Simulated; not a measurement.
**What do other settings change for (5,5) carbon nanotube bundle (80 atoms)?**

The cell holds 80 atoms: 80 C. Cell: a = 10.081 Å, b = 10.081 Å, c = 9.840 Å, α = 90.0°, β = 90.0°, γ = 120.0°. It derives from C (graphene). Graphene sheet (a = 2.46 Å) rolled into a (5,5) tube of diameter 6.78 Å, 4 periods, hexagonal bundle with 3.3 Å between walls; not relaxed, displaced by a Gaussian of 0.02 Å.

Geometry: as built.

Reference run: Kohn-Sham DFT, PBE+D3(BJ), PAW (set soft_2), plane waves, cutoff 420 eV, k-mesh 2×2×2, fermi-dirac smearing of 0.025 eV.

```
r.m.s. force component : 1.184 eV/Å
pressure               : 5.869 GPa
SCF cycles             : 9
time                   : 64 s on 4 threads of Arm Neoverse V2, shared host
```

Variants, in no order:
A. k-mesh 3×3×3
B. support functions high
C. dispersion off

**Question.** Rank the variants by how far their forces lie from the reference's, least first.

B, C, A.

| variant | Δ force, r.m.s. (meV/Å) | share of r.m.s. force (%) |
| --- | --- | --- |
| B. support functions high | 0.693 | 0.0585 |
| C. dispersion off | 31.2 | 2.63 |
| A. k-mesh 3×3×3 | 53.7 | 4.53 |

[Logs are printed without paths, hosts, clocks, repeated set-up lines and the standing remarks that a program may print on its own settings, such as how far it seeks lower states.]

[Hosts, paths, dates, database ids (printed as entryN), source tags and the programs' standing remarks are cut or masked in the printed files.]
